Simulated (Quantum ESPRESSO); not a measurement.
# BN (4H polytype, cell built by hand): band edges, effective masses and transport, part 3 of 7

Aim: where do the bands of BN (4H polytype, cell built by hand) have their extrema, how heavy are electrons and holes, and what Seebeck coefficient follows?

Quantum ESPRESSO 7.5; DFT PBEsol, scalar-relativistic, plane waves, GBRV ultrasoft pseudopotentials.

So far, gap on the ground-state mesh (eV): step 2 (a first look on a coarse mesh) 5.51; step 3 (relaxation) 5.48. The relaxed cell has a = 2.546, c = 8.370 Å (conventional setting).

## Step 4: Ground state

The self-consistent density of the unstrained cell, on which its band runs build.

Contents of scf.in:

```
 &control
    calculation='scf',
    prefix='x',
    outdir='./tmp',
    pseudo_dir='./pseudo',
    tprnfor=.true.,
    tstress=.true.,
 /
 &system
    ibrav=0,
    nat=8,
    ntyp=2,
    ecutwfc=45.0,
    ecutrho=270.0,
    occupations='fixed',
    nbnd=18,
 /
 &electrons
    conv_thr=1.0d-12,
    mixing_beta=0.7,
    electron_maxstep=100,
 /
ATOMIC_SPECIES
 B      10.8100  B.upf
 N      14.0070  N.upf
CELL_PARAMETERS angstrom
     2.546336207    0.000000000    0.000000000
    -1.273168104    2.205191841    0.000000000
     0.000000000    0.000000000    8.369855289
ATOMIC_POSITIONS crystal
 B      0.666666667   0.333333333  -0.000292014
 B      0.000000000   0.000000000   0.250395765
 B      0.333333333   0.666666667   0.499707986
 B      0.000000000   0.000000000   0.750395765
 N      0.666666667   0.333333333   0.187913183
 N      0.000000000   0.000000000   0.436983066
 N      0.333333333   0.666666667   0.687913183
 N      0.000000000   0.000000000   0.936983066
K_POINTS automatic
 9 9 4 0 0 0
```

Run with:

```bash
$ OMP_NUM_THREADS=1 mpirun -n 4 pw.x -nk 4 -in scf.in > scf.out
```

The program printed:

```text
[banner, memory and clock lines left out]
Program PWSCF v.7.5

     Message from routine setup:
     using ibrav=0 with symmetry is DISCOURAGED, use correct ibrav instead

     G-vector sticks info

     bravais-lattice index     =            0
     lattice parameter (alat)  =       4.8119  a.u.
     unit-cell volume          =     317.1587 (a.u.)^3
     number of atoms/cell      =            8
     number of atomic types    =            2
     number of electrons       =        32.00
     number of Kohn-Sham states=           18
     kinetic-energy cutoff     =      45.0000  Ry
     charge density cutoff     =     270.0000  Ry
     scf convergence threshold =      1.0E-12
     mixing beta               =       0.7000
     number of iterations used =            8  plain     mixing
     Exchange-correlation= SLA  PW   PSX  PSC
                           (   1   4  10   8   0   0   0)

     celldm(1)=   4.811878  celldm(2)=   0.000000  celldm(3)=   0.000000
     celldm(4)=   0.000000  celldm(5)=   0.000000  celldm(6)=   0.000000

     crystal axes: (cart. coord. in units of alat)
               a(1) = (   1.000000   0.000000   0.000000 )
               a(2) = (  -0.500000   0.866025   0.000000 )
               a(3) = (   0.000000   0.000000   3.287019 )

     reciprocal axes: (cart. coord. in units 2 pi/alat)
               b(1) = (  1.000000  0.577350 -0.000000 )
               b(2) = (  0.000000  1.154701  0.000000 )
               b(3) = (  0.000000 -0.000000  0.304227 )

     PseudoPot. # 1 for B  read from file:
     ./pseudo/B.upf
     Pseudo is Ultrasoft + core correction, Zval =  3.0
     Using radial grid of  781 points,  4 beta functions with:
                l(1) =   0
                l(2) =   0
                l(3) =   1
                l(4) =   1
     Q(r) pseudized with  8 coefficients,  rinner =    1.100   1.100   1.100

     PseudoPot. # 2 for N  read from file:
     ./pseudo/N.upf
     Pseudo is Ultrasoft + core correction, Zval =  5.0
     Using radial grid of  729 points,  4 beta functions with:
                l(1) =   0
                l(2) =   0
                l(3) =   1
                l(4) =   1
     Q(r) pseudized with  8 coefficients,  rinner =    0.900   0.900   0.900

     atomic species   valence    mass     pseudopotential
     B                 3.00    10.81000     B ( 1.00)
     N                 5.00    14.00700     N ( 1.00)

     12 Sym. Ops. (no inversion) found ( 6 have fractional translation)

   Cartesian axes

     site n.     atom                  positions (alat units)
         1        B      tau(   1) = (   0.5000000   0.2886751  -0.0009599  )
         2        B      tau(   2) = (   0.0000000   0.0000000   0.8230556  )
         3        B      tau(   3) = (  -0.0000000   0.5773503   1.6425496  )
         4        B      tau(   4) = (   0.0000000   0.0000000   2.4665651  )
         5        N      tau(   5) = (   0.5000000   0.2886751   0.6176742  )
         6        N      tau(   6) = (   0.0000000   0.0000000   1.4363716  )
         7        N      tau(   7) = (  -0.0000000   0.5773503   2.2611836  )
         8        N      tau(   8) = (   0.0000000   0.0000000   3.0798811  )

     number of k points=    36
                       cart. coord. in units 2pi/alat
        k(    1) = (   0.0000000   0.0000000   0.0000000), wk =   0.0061728
        k(    2) = (   0.0000000   0.0000000   0.0760568), wk =   0.0123457
        k(    3) = (   0.0000000   0.0000000  -0.1521135), wk =   0.0061728
        k(    4) = (   0.0000000   0.1283001   0.0000000), wk =   0.0370370
        k(    5) = (   0.0000000   0.1283001   0.0760568), wk =   0.0740741
        k(    6) = (   0.0000000   0.1283001  -0.1521135), wk =   0.0370370
        k(    7) = (   0.0000000   0.2566001   0.0000000), wk =   0.0370370
        k(    8) = (   0.0000000   0.2566001   0.0760568), wk =   0.0740741
        k(    9) = (   0.0000000   0.2566001  -0.1521135), wk =   0.0370370
        k(   10) = (   0.0000000   0.3849002   0.0000000), wk =   0.0370370
        k(   11) = (   0.0000000   0.3849002   0.0760568), wk =   0.0740741
        k(   12) = (   0.0000000   0.3849002  -0.1521135), wk =   0.0370370
        k(   13) = (   0.0000000   0.5132002   0.0000000), wk =   0.0370370
        k(   14) = (   0.0000000   0.5132002   0.0760568), wk =   0.0740741
        k(   15) = (   0.0000000   0.5132002  -0.1521135), wk =   0.0370370
        k(   16) = (   0.1111111   0.1924501   0.0000000), wk =   0.0370370
[...]
k(   29) = (   0.2222222   0.3849002   0.0760568), wk =   0.0740741
        k(   30) = (   0.2222222   0.3849002  -0.1521135), wk =   0.0370370
        k(   31) = (   0.2222222   0.5132002   0.0000000), wk =   0.0740741
        k(   32) = (   0.2222222   0.5132002   0.0760568), wk =   0.1481481
        k(   33) = (   0.2222222   0.5132002  -0.1521135), wk =   0.0740741
        k(   34) = (   0.3333333   0.5773503   0.0000000), wk =   0.0123457
        k(   35) = (   0.3333333   0.5773503   0.0760568), wk =   0.0246914
        k(   36) = (   0.3333333   0.5773503  -0.1521135), wk =   0.0123457

     Dense  grid:    23855 G-vectors     FFT dimensions: (  25,  25,  90)

     Smooth grid:    12913 G-vectors     FFT dimensions: (  24,  24,  72)

     Initial potential from superposition of free atoms

     starting charge      31.9988, renormalised to      32.0000
     Starting wfcs are   32 randomized atomic wfcs

     per-process dynamical memory:    22.7 Mb

     Self-consistent Calculation

     iteration #  1     ecut=    45.00 Ry     beta= 0.70
     Davidson diagonalization with overlap
     ethr =  1.00E-02,  avg # of iterations =  2.1

     total energy              =    -106.32628147 Ry
     estimated scf accuracy    <       0.85901065 Ry

     iteration #  2     ecut=    45.00 Ry     beta= 0.70
     Davidson diagonalization with overlap
     ethr =  2.68E-03,  avg # of iterations =  2.0

     total energy              =    -106.55867028 Ry
     estimated scf accuracy    <       0.23696347 Ry

     iteration #  3     ecut=    45.00 Ry     beta= 0.70
     Davidson diagonalization with overlap
     ethr =  7.41E-04,  avg # of iterations =  2.0

     total energy              =    -106.58404640 Ry
     estimated scf accuracy    <       0.00747604 Ry

     iteration #  4     ecut=    45.00 Ry     beta= 0.70
     Davidson diagonalization with overlap
     ethr =  2.34E-05,  avg # of iterations =  4.8

     total energy              =    -106.58768237 Ry
     estimated scf accuracy    <       0.00727594 Ry

     iteration #  5     ecut=    45.00 Ry     beta= 0.70
     Davidson diagonalization with overlap
[...]
Davidson diagonalization with overlap
     ethr =  2.50E-12,  avg # of iterations =  1.0

     total energy              =    -106.58843726 Ry
     estimated scf accuracy    <          2.7E-09 Ry

     iteration # 19     ecut=    45.00 Ry     beta= 0.70
     Davidson diagonalization with overlap
     ethr =  2.50E-12,  avg # of iterations =  1.0

     total energy              =    -106.58843726 Ry
     estimated scf accuracy    <          2.6E-09 Ry

     iteration # 20     ecut=    45.00 Ry     beta= 0.70
     Davidson diagonalization with overlap
     ethr =  2.50E-12,  avg # of iterations =  1.0

     total energy              =    -106.58843726 Ry
     estimated scf accuracy    <          2.7E-09 Ry

     iteration # 21     ecut=    45.00 Ry     beta= 0.70
     Davidson diagonalization with overlap
     ethr =  2.50E-12,  avg # of iterations =  2.0

     total energy              =    -106.58843726 Ry
     estimated scf accuracy    <          1.4E-10 Ry

     iteration # 22     ecut=    45.00 Ry     beta= 0.70
     Davidson diagonalization with overlap
     ethr =  4.40E-13,  avg # of iterations =  2.1

     End of self-consistent calculation

          k = 0.0000 0.0000 0.0000 (  1605 PWs)   bands (ev):

    -9.1061  -7.6583  -7.5877  -4.8420   0.3424   5.6072   5.6672   9.2330
     9.2330  10.0736  10.0736  10.1799  10.1799  11.1526  11.2906  11.2906
    19.8569  19.8569

          k = 0.0000 0.0000 0.0761 (  1612 PWs)   bands (ev):

    -9.0109  -8.2606  -6.8427  -5.1983   0.8650   3.7986   7.5182   9.2947
     9.2947   9.7589   9.7589  10.5319  10.5319  10.6199  11.1870  11.1870
    19.9890  19.9890

          k = 0.0000 0.0000-0.1521 (  1606 PWs)   bands (ev):

    -8.7270  -8.7270  -5.9827  -5.9827   2.1416   2.1416   9.2715   9.2715
     9.4751   9.4751   9.4751   9.4751  10.9089  10.9089  10.9089  10.9089
    20.3322  20.3325

          k = 0.0000 0.1283 0.0000 (  1593 PWs)   bands (ev):

    -8.8362  -7.4020  -7.3312  -4.6378   0.6107   5.6772   5.7499   8.0546
     8.7231   9.0147   9.1395   9.6923   9.7588  10.3152  10.8862  11.0360
    19.4897  20.2460

          k = 0.0000 0.1283 0.0761 (  1594 PWs)   bands (ev):

    -8.7417  -7.9978  -6.5957  -4.9831   1.1157   3.9555   7.4535   8.1436
     8.6393   8.7923   9.3148   9.5698  10.0615  10.1788  10.5780  10.9190
    19.4728  19.9920

          k = 0.0000 0.1283-0.1521 (  1590 PWs)   bands (ev):

    -8.4601  -8.4601  -5.7496  -5.7496   2.3532   2.3532   8.2941   8.2941
     8.9948   8.9948   9.0686   9.0686  10.0720  10.0720  10.6050  10.6050
    19.6415  19.6415

          k = 0.0000 0.2566 0.0000 (  1617 PWs)   bands (ev):

    -8.0419  -6.6574  -6.5854  -4.0821   1.3981   5.0721   5.4476   5.9674
     7.1152   7.3617   7.7188   8.1890   8.8316   8.8841  10.1555  10.3821
    18.5789  19.2673

          k = 0.0000 0.2566 0.0761 (  1609 PWs)   bands (ev):

    -7.9501  -7.2293  -5.8855  -4.3887   1.8305   4.1666   5.5585   6.3931
     6.6200   7.7969   7.9469   8.3421   8.3895   9.3792   9.9682  10.2439
    18.5494  18.9282

          k = 0.0000 0.2566-0.1521 (  1618 PWs)   bands (ev):

[...]
18.6208  18.6208

          k = 0.0000 0.3849 0.0000 (  1615 PWs)   bands (ev):

[...]
17.5533  17.8857

          k = 0.0000 0.3849 0.0761 (  1627 PWs)   bands (ev):

[...]
17.5652  17.8857

          k = 0.0000 0.3849-0.1521 (  1634 PWs)   bands (ev):

[...]
17.7307  17.7307

          k = 0.0000 0.5132 0.0000 (  1627 PWs)   bands (ev):

[...]
16.7743  17.1213

          k = 0.0000 0.5132 0.0761 (  1621 PWs)   bands (ev):

[...]
16.9566  17.2015

          k = 0.0000 0.5132-0.1521 (  1612 PWs)   bands (ev):

[...]
17.2174  17.2174

          k = 0.1111 0.1925 0.0000 (  1613 PWs)   bands (ev):

[...]
19.6220  19.9600

          k = 0.1111 0.1925 0.0761 (  1602 PWs)   bands (ev):

[...]
k = 0.1111 0.1925-0.1521 (  1602 PWs)   bands (ev):

[...]
k = 0.1111 0.3208 0.0000 (  1618 PWs)   bands (ev):

[...]
k = 0.1111 0.3208 0.0761 (  1615 PWs)   bands (ev):

[...]
k = 0.1111 0.3208-0.1521 (  1614 PWs)   bands (ev):

[...]
k = 0.1111 0.4491 0.0000 (  1625 PWs)   bands (ev):

[...]
k = 0.1111 0.4491 0.0761 (  1627 PWs)   bands (ev):

[...]
k = 0.1111 0.4491-0.1521 (  1628 PWs)   bands (ev):

[...]
k = 0.1111 0.5774 0.0000 (  1620 PWs)   bands (ev):

[...]
k = 0.1111 0.5774 0.0761 (  1626 PWs)   bands (ev):

[...]
k = 0.1111 0.5774-0.1521 (  1626 PWs)   bands (ev):

[...]
k = 0.2222 0.3849 0.0000 (  1635 PWs)   bands (ev):

[...]
k = 0.2222 0.3849 0.0761 (  1623 PWs)   bands (ev):

[...]
18.8055  19.5872

          k = 0.2222 0.3849-0.1521 (  1616 PWs)   bands (ev):

[...]
19.1484  19.1484

          k = 0.2222 0.5132 0.0000 (  1619 PWs)   bands (ev):

[...]
18.3007  19.1638

          k = 0.2222 0.5132 0.0761 (  1614 PWs)   bands (ev):

[...]
18.2802  18.6303

          k = 0.2222 0.5132-0.1521 (  1624 PWs)   bands (ev):

    -4.4869  -4.4869  -3.4330  -3.4330   1.9799   1.9799   2.9512   2.9512
     4.3448   4.3448   5.7096   5.7096   6.5295   6.5295   8.1373   8.1373
    18.2880  18.2880

          k = 0.3333 0.5774 0.0000 (  1599 PWs)   bands (ev):

    -3.7720  -3.6139  -3.5913  -3.5913   2.3154   2.3154   2.4538   2.9594
     2.9594   4.1656   5.3721   5.3721   5.8300   7.0030   7.0030   8.3058
    18.7061  18.7061

          k = 0.3333 0.5774 0.0761 (  1623 PWs)   bands (ev):

    -3.7501  -3.6384  -3.5909  -3.5909   2.1601   2.1601   2.6192   3.3013
     3.3013   3.7332   4.9790   4.9790   6.3598   7.2454   7.2454   8.0113
    18.2541  18.2541

          k = 0.3333 0.5774-0.1521 (  1614 PWs)   bands (ev):

    -3.6956  -3.6956  -3.5906  -3.5906   2.0593   2.0593   3.0831   3.0831
     3.7242   3.7242   4.4996   4.4996   7.2632   7.2632   7.4392   7.4392
    17.9260  17.9260

     highest occupied, lowest unoccupied level (ev):    11.2906   16.7743

!    total energy              =    -106.58843726 Ry
     estimated scf accuracy    <          8.7E-13 Ry

     The total energy is the sum of the following terms:
     one-electron contribution =      18.52904258 Ry
     hartree contribution      =      14.26091730 Ry
     xc contribution           =     -33.90139026 Ry
     ewald contribution        =    -105.47700689 Ry

     convergence has been achieved in  22 iterations

     Forces acting on atoms (cartesian axes, Ry/au):

     atom    1 type  1   force =     0.00000000    0.00000000   -0.00000063
     atom    2 type  1   force =     0.00000000    0.00000000    0.00000217
     atom    3 type  1   force =    -0.00000000   -0.00000000   -0.00000063
     atom    4 type  1   force =     0.00000000    0.00000000    0.00000217
     atom    5 type  2   force =     0.00000000    0.00000000   -0.00000153
     atom    6 type  2   force =     0.00000000    0.00000000   -0.00000000
     atom    7 type  2   force =     0.00000000   -0.00000000   -0.00000153
     atom    8 type  2   force =    -0.00000000   -0.00000000   -0.00000000

     Total force =     0.000004     Total SCF correction =     0.000000

     Computing stress (Cartesian axis) and pressure

          total   stress  (Ry/bohr**3)                   (kbar)     P=       -0.04
  -0.00000008  -0.00000000   0.00000000           -0.01       -0.00        0.00
  -0.00000000  -0.00000008   0.00000000           -0.00       -0.01        0.00
  -0.00000000  -0.00000000  -0.00000056           -0.00       -0.00       -0.08

     XML data file, charge density, pseudopotentials, collected wavefunctions
```

It took 12 s on 4 MPI ranks of Arm Neoverse V1, shared host; peak memory 0.08 GiB.

At this level the gap is 5.48 eV on the k-mesh of the self-consistent run, which can miss the band edges.

(Part 3 of 7 ends here.)

[Launcher and loader lines and one remark on files are left out of these logs.]

[Logs are printed without paths, hosts, clocks, repeated set-up lines and the standing remarks that a program may print on its own settings, such as how far it seeks lower states.]

[Hosts, paths, dates, database ids (printed as entryN), source tags and the programs' standing remarks are cut or masked in the printed files.]
